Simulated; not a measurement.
# SiC/Be2C/Hf: a contact from a semiconductor to a metal, part 2 of 2

Is SiC/Be2C/Hf a contact for electrons or for holes? The semiconductor is SiC zinc blende(111), undoped, with its far face capped by hydrogen, and the metal is Hf hcp(0001), with Be2C fluorite(111) between them (whole trilayers). After relaxation the nearest pair at the metal is Hf–Be at 2.57 Å, at a slant. The common net has a side of 3.062 Å, which strains the semiconductor by -1.1 %, the layer between by +0.0 % and the metal by -4.3 %, against typed lattice constants near PBE's. The first steps treat the bulk crystals alone.

PBE DFT, plane waves, PAW files (the session's first sound run).

So far. Step 6 (T(E) from the semiconductor into the metal, atomic …): The semiconductor's channels close between -0.90 and +0.45 eV. In the worse lead the potential repeats within 5.3 meV, which the program lets pass. At one or more of this run's solves the program warned of density in the dipole ramp over its bound, where dipole, forces and levels can be off.

## 7. T(E) from the semiconductor into the metal, atomic planes in the barrier 12, gap between the electrodes 12.89 Å

System of this step: SiC/Be2C/Hf. The cell holds 39 atoms: 11 C, 7 Si, 8 Be, 12 Hf and 1 H. Its edges and angles: a = 3.062 Å, b = 3.062 Å, c = 72.683 Å, α = 90.0°, β = 90.0°, γ = 120.0°. Regions: left electrode, 14 atoms (7 C and 7 Si); barrier, 12 atoms (8 Be and 4 C); right electrode, 12 atoms (12 Hf). Vacuum lies along c.

Input file input.yaml:

```yaml
crystal:
  lattice:
    - [3.062, 0.0, 0.0]
    - [-1.531, 2.6517697864, 0.0]
    - [0.0, 0.0, 72.683448764]
  atoms:
    - { symbol: C, position: [0.66666667, 0.33333333, 0.1114421528] }
    - { symbol: Si, position: [0.0, 0.0, 0.120254059] }
    - { symbol: C, position: [0.0, 0.0, 0.1463140272] }
    - { symbol: Si, position: [0.33333333, 0.66666667, 0.1551259335] }
    - { symbol: C, position: [0.33333333, 0.66666667, 0.1811859017] }
    - { symbol: Si, position: [0.66666667, 0.33333333, 0.189997808] }
    - { symbol: C, position: [0.66666667, 0.33333333, 0.2160577762] }
    - { symbol: Si, position: [0.0, 0.0, 0.2248696824] }
[... 27 atom lines left out ...]
    - { symbol: Hf, position: [0.0, 0.0, 0.8315044146] }
    - { symbol: Hf, position: [0.33333333, 0.66666667, 0.8675981907] }
    - { symbol: Hf, position: [0.0, 0.0, 0.9036919668] }
    - { symbol: H, position: [0.66666667, 0.33333333, 0.0963080332] }
kpoints:
  mp_grid: { grid: [12, 12, 1] }
scf:
  occupations: { method: fermi_dirac, width: 0.1 }
  max_iter: 150
hamiltonian:
  xc: pbe
efield:
  axis: 3
  dipole_correction: true
output:
  transmission:
    kmesh: [18, 18]
    e_range: [-2.5, 2.5]
    de: 0.05
    leads: [[5, 7], [32, 34]]
  dos: { projected: true, e_range: [-6, 5], de: 0.05 }
  write_potential: true
  write_density: true
  volumetric_format: npy
```

Run with:

```bash
$ dft run input.yaml --threads 4 --pin off --max-ram 10240MiB --backend cpu --events-out ev --progress --plain --runs-dir out
```

Wall time 7 min (4 threads of Arm Neoverse V2, shared host); peak memory 4.7 GiB; 28 min of CPU time.

One spin. The transmission, zone mean by energy, zero at the Fermi level:

```csv
energy (eV),"transmission, zone mean"
-2.400,0.0864
-2.250,0.0748
-2.200,0.0294
-2.100,0.0490
-2.000,0.0341
-1.800,0.0186
-1.600,4.7e-4
-1.400,0.00362
-1.200,4.2e-4
-1.000,0
-0.800,0
-0.600,0
-0.400,0
-0.200,0
0.000,0
0.200,0
0.400,0
0.600,1.2e-4
0.800,1.2e-4
1.000,0.00145
1.200,0.00421
1.400,0.0107
1.600,0.0813
1.800,0.0420
2.000,0.0151
2.200,0.0191
2.400,0.0315
```

The semiconductor's channels close between -0.90 and +0.45 eV. In the worse lead the potential repeats within 7.7 meV, which the program lets pass. At one or more of this run's solves the program warned of density in the dipole ramp over its bound, where dipole, forces and levels can be off.

## 8. The series together

Times are for 4 threads of Arm Neoverse V2, shared host. Results by setting:

```csv
no.,gap between the electrodes (Å),potential step in the lower lead (meV),time,memory (GiB)
1,7.78,2,5.6 min,4.3
2,10.34,5.3,6.1 min,4.5
3,12.89,7.7,7 min,4.7
```

The runs together. Table of transmission, zone mean by energy, zero at the Fermi level:

```csv
energy (eV),7.78,10.34,12.89
-2.400,0.102,0.225,0.0864
-2.250,0.0287,0.143,0.0748
-2.200,0.0162,0.124,0.0294
-2.000,0.0124,0.0306,0.0341
-1.800,0.00414,0.00561,0.0186
-1.600,0.00113,4.2e-4,4.7e-4
-1.400,0.00528,0.00323,0.00362
-1.200,0.00198,3.3e-4,4.2e-4
-1.000,0,0,0
-0.800,0,0,0
-0.600,0,0,0
-0.400,0,0,0
-0.200,0,0,0
0.000,0,0,0
0.200,0,0,0
0.400,0,0,0
0.600,9.3e-4,0.0108,1.2e-4
0.750,0.0423,9.0e-4,1.3e-4
0.800,0.0234,6.3e-4,1.2e-4
1.000,0.0182,0.00239,0.00145
1.200,0.0215,0.00392,0.00421
1.400,0.00959,0.00465,0.0107
1.600,0.0130,0.0104,0.0813
1.800,0.0175,0.0435,0.0420
1.950,0.0285,0.0958,0.0175
2.000,0.0355,0.0951,0.0151
2.200,0.123,0.0612,0.0191
2.400,0.234,0.0814,0.0315
```

## 9. The first cell with another functional

This step: LDA DFT, plane waves, PAW files; ballistic transmission by layer matching between semi-infinite leads.

System of this step: SiC/Be2C/Hf. The cell holds 33 atoms: 9 C, 7 Si, 4 Be, 12 Hf and 1 H. Cell: a = 3.062 Å, b = 3.062 Å, c = 67.576 Å, α = 90.0°, β = 90.0°, γ = 120.0°. Regions: left electrode, 14 atoms (7 C and 7 Si); barrier, 6 atoms (4 Be and 2 C); right electrode, 12 atoms (12 Hf). Vacuum lies along c.

The first cell is run again with another functional of like gap, which tests the alignment more than the gap.

Input file input.yaml:

```yaml
crystal:
  lattice:
    - [3.062, 0.0, 0.0]
    - [-1.531, 2.6517697864, 0.0]
    - [0.0, 0.0, 67.5758790473]
  atoms:
    - { symbol: C, position: [0.66666667, 0.33333333, 0.1198652554] }
    - { symbol: Si, position: [0.0, 0.0, 0.1293431896] }
    - { symbol: C, position: [0.0, 0.0, 0.1573728415] }
    - { symbol: Si, position: [0.33333333, 0.66666667, 0.1668507757] }
    - { symbol: C, position: [0.33333333, 0.66666667, 0.1948804276] }
    - { symbol: Si, position: [0.66666667, 0.33333333, 0.2043583618] }
    - { symbol: C, position: [0.66666667, 0.33333333, 0.2323880137] }
    - { symbol: Si, position: [0.0, 0.0, 0.2418659479] }
[... 21 atom lines left out ...]
    - { symbol: Hf, position: [0.33333333, 0.66666667, 0.8187690576] }
    - { symbol: Hf, position: [0.66666667, 0.33333333, 0.8575908999] }
    - { symbol: Hf, position: [0.33333333, 0.66666667, 0.8964127423] }
    - { symbol: H, position: [0.66666667, 0.33333333, 0.1035872577] }
kpoints:
  mp_grid: { grid: [12, 12, 1] }
scf:
  occupations: { method: fermi_dirac, width: 0.1 }
  max_iter: 150
hamiltonian:
  xc: lda
efield:
  axis: 3
  dipole_correction: true
output:
  transmission:
    kmesh: [18, 18]
    e_range: [-2.5, 2.5]
    de: 0.05
    leads: [[5, 7], [26, 28]]
  dos: { projected: true, e_range: [-6, 5], de: 0.05 }
  write_potential: true
  write_density: true
  volumetric_format: npy
```

It took 6 min on 4 threads; peak memory 4.2 GiB.

Numbers from this step:

| Item | Value |
| --- | --- |
| free energy | -192540.0397 eV |
| Fermi energy | 12.24 eV |
| channels of the upper lead | 0.6481 |
| potential step in the lower lead | 2.1 meV |
| potential step in the upper lead | 6.1 meV |

One spin. Transmission, zone mean against energy, zero at the Fermi level:

```csv
energy (eV),"transmission, zone mean"
-2.400,0.116
-2.200,0.0155
-2.000,0.0120
-1.800,0.00418
-1.600,0.00123
-1.400,0.00278
-1.200,0.00203
-1.000,2.6e-5
-0.800,0
-0.600,0
-0.400,0
-0.200,0
0.000,0
0.200,0
0.400,0
0.600,0.00131
0.750,0.0425
0.800,0.0242
1.000,0.0191
1.200,0.0215
1.400,0.0123
1.600,0.0149
1.800,0.0171
2.000,0.0319
2.200,0.110
2.400,0.232
```

One spin. Table of open channels, zone mean by energy, zero at the Fermi level:

```csv
energy (eV),lower lead,upper lead
-2.50,1.54,0.667
-2.35,1.43,0.657
-2.25,1.32,0.639
-2.10,1.26,0.620
-1.95,1.07,0.590
-1.80,0.917,0.552
-1.70,0.769,0.565
-1.55,0.602,0.602
-1.40,0.472,0.682
-1.30,0.380,0.867
-1.15,0.269,1.12
-1.00,0.157,1.27
-0.90,0.0617,1.18
-0.75,0,1.42
-0.60,0,1.06
-0.45,0,0.676
-0.35,0,0.546
-0.20,0,0.469
-0.05,0,0.599
0.00,0,0.648
0.05,0,0.685
0.20,0,1.28
0.35,0,1.19
0.45,0,1.19
0.60,0.0278,1.25
0.75,0.0648,1.21
0.90,0.0648,1.18
1.00,0.120,1.08
1.15,0.139,0.861
1.30,0.176,0.836
1.40,0.176,0.738
1.55,0.306,0.886
1.70,0.306,0.793
1.80,0.343,0.775
1.95,0.361,0.929
2.10,0.435,0.923
2.25,0.509,1.16
2.35,0.528,1.15
2.50,0.602,1.11
```

Projected DOS an atom over height of the atomic layer and energy from the Fermi level. Layers: H C Si C Si C Si C Si C Si C Si C Si Be C Be Be BeC Hf Hf Hf Hf Hf Hf Hf Hf Hf Hf Hf Hf; projections on atoms miss part of the total, and the computed bands can run out at the top of the range; a column is the mean of 2 neighbouring layers, the last of those left over.

Values in states/eV, 22 rows by 16 columns, each cell a mean:
```
0.12 0.14 0.13 0.15 0.15 0.16 0.15 0.06 0.04 0.04 0.51 0.53 0.47 0.48 0.51 0.42
0.18 0.28 0.29 0.26 0.27 0.27 0.25 0.11 0.05 0.07 0.74 0.64 0.66 0.64 0.62 0.65
0.18 0.25 0.27 0.31 0.29 0.27 0.23 0.13 0.04 0.06 0.91 0.63 0.57 0.60 0.57 1.01
0.16 0.15 0.15 0.14 0.13 0.15 0.15 0.14 0.03 0.05 0.83 0.61 0.67 0.67 0.69 0.97
0.08 0.13 0.17 0.17 0.18 0.16 0.18 0.19 0.03 0.07 0.90 0.71 0.69 0.68 0.65 0.91
0.02 0.07 0.08 0.06 0.07 0.08 0.16 0.20 0.03 0.05 0.97 0.90 0.90 0.90 0.94 1.15
0.01 0.05 0.08 0.08 0.08 0.08 0.09 0.09 0.02 0.02 0.89 0.94 0.93 0.94 1.03 0.86
0.00 0.02 0.03 0.04 0.03 0.03 0.03 0.06 0.04 0.04 1.02 1.06 1.09 1.09 0.98 0.88
0.00 0.01 0.02 0.03 0.02 0.02 0.03 0.04 0.05 0.05 1.13 1.40 1.44 1.45 1.48 1.63
0.00 0.00 0.00 0.00 0.01 0.03 0.12 0.18 0.08 0.05 1.59 1.52 1.46 1.45 1.39 1.59
0.00 0.00 0.00 0.00 0.01 0.04 0.15 0.52 0.08 0.02 0.69 0.65 0.63 0.63 0.69 1.19
0.06 0.03 0.02 0.02 0.02 0.04 0.06 0.28 0.04 0.03 1.18 1.36 1.40 1.40 1.37 1.26
0.20 0.16 0.18 0.19 0.17 0.16 0.10 0.03 0.15 0.03 0.91 1.19 1.16 1.16 1.20 1.27
0.27 0.35 0.39 0.41 0.37 0.32 0.25 0.06 0.23 0.05 0.86 0.71 0.71 0.70 0.65 0.60
0.34 0.52 0.54 0.53 0.54 0.51 0.40 0.11 0.35 0.08 0.80 0.81 0.85 0.86 0.89 0.77
0.32 0.56 0.52 0.45 0.51 0.53 0.53 0.16 0.76 0.15 0.85 0.82 0.81 0.80 0.79 0.85
0.32 0.68 0.46 0.55 0.51 0.55 0.48 0.17 0.55 0.15 0.71 0.68 0.66 0.67 0.68 0.61
0.30 0.50 0.49 0.52 0.50 0.51 0.46 0.15 0.36 0.14 0.46 0.63 0.63 0.63 0.62 0.43
0.36 0.52 0.54 0.51 0.52 0.51 0.52 0.19 0.43 0.23 0.30 0.24 0.26 0.26 0.23 0.26
0.35 0.35 0.41 0.37 0.36 0.40 0.44 0.17 0.28 0.27 0.24 0.22 0.22 0.22 0.24 0.17
0.38 0.30 0.32 0.33 0.34 0.34 0.36 0.18 0.45 0.33 0.21 0.13 0.13 0.13 0.12 0.14
0.42 0.32 0.37 0.38 0.39 0.36 0.35 0.18 0.31 0.21 0.15 0.14 0.14 0.14 0.15 0.13
```
Columns: height of the atomic layer (Å) from 7.55 to 59.3 (not evenly spaced); rows upwards: energy from the Fermi level (eV) from -6 to 5.

The semiconductor's channels close between -0.85 and +0.50 eV. In the worse lead the potential repeats within 6.1 meV, which the program lets pass. At one or more of this run's solves the program warned of density in the dipole ramp over its bound, where dipole, forces and levels can be off.

## 10. The same cell, other settings

This step: PBEsol DFT, plane waves, PAW files; ballistic transmission by layer matching between semi-infinite leads; changed: hamiltonian.xc = "pbesol", hamiltonian.hubbard = {"sites": [{"species": "Hf", "l": "d", "u_eff": 6.0}], "double_counting": "fll"}.

This run repeats an earlier one, its twin (the mis run, 6 atomic planes between the electrodes), with three settings changed (hamiltonian.xc, hamiltonian.hubbard.sites, hamiltonian.hubbard.double_counting; files written aside). It is meant to test how much rests on the functional and what a Hubbard term shifts. Where the input is shown as a difference, that is against the step before, not the twin.

Changes to input.yaml since step 9:

```diff
@@ -45,3 +45,4 @@
 hamiltonian:
-  xc: lda
+  xc: pbesol
+  hubbard: { sites: [{ species: Hf, l: d, u_eff: 6.0 }], double_counting: fll }
 efield:
```

The job ended after 12 min (4 threads; peak memory 5.3 GiB).

The run ended with an error after its SCF cycle had converged; no result of it is taken.

The program's message: “Error: transmission: the Hubbard projectors on the atom 20 (counted from 0) do not fall off within 12 Å along the current: a higher cutoff may end them, or hamiltonian.hubbard.projectors: atomic, whic …”

## 11. Summary of results

```json
{"valence edge of the semiconductor lead against the Fermi level, 6 planes": "-0.85 eV", "conduction edge of the semiconductor lead against the Fermi level, 6 planes": "+0.50 eV", "valence edge of the semiconductor lead against the Fermi level, 9 planes": "-0.90 eV", "conduction edge of the semiconductor lead against the Fermi level, 9 planes": "+0.45 eV", "valence edge of the semiconductor lead against the Fermi level, 12 planes": "-0.90 eV", "conduction edge of the semiconductor lead against the Fermi level, 12 planes": "+0.45 eV", "valence edge of the semiconductor lead against the Fermi level, LDA": "-0.85 eV", "conduction edge of the semiconductor lead against the Fermi level, LDA": "+0.50 eV"}
```

In words: The metal's Fermi level lies in the gap of the semiconductor, 0.50 eV under the first conduction channel and 0.85 eV over the last valence one, as read in the lead, away from the contact; bands can bend on the way there. The edges are read from the typed mesh and energy grid, to 0.05 eV at best. Adding 6 atomic planes to the layer under the metal moves the conduction edge by -0.05 eV, about one grid step or less. LDA moves the edges to -0.85 and +0.50 eV, 1.35 eV apart on the grid against 1.35 eV. The semiconductor is undoped and only a few nanometres thick, with its far face capped by hydrogen. A semilocal functional narrows gaps, and the two barriers add up to the gap, so their sum is too small. No spin-orbit coupling, phonons, disorder or image charges enter; the interfaces are ordered, one cell wide and lattice-matched by strain. Semilocal gaps are too small, which can bring a band edge of the barrier nearer to the Fermi level than it is.

[Logs are printed without paths, hosts, clocks, repeated set-up lines and the standing remarks that a program may print on its own settings, such as how far it seeks lower states.]

[Hosts, paths, dates, database ids (printed as entryN), source tags and the programs' standing remarks are cut or masked in the printed files.]
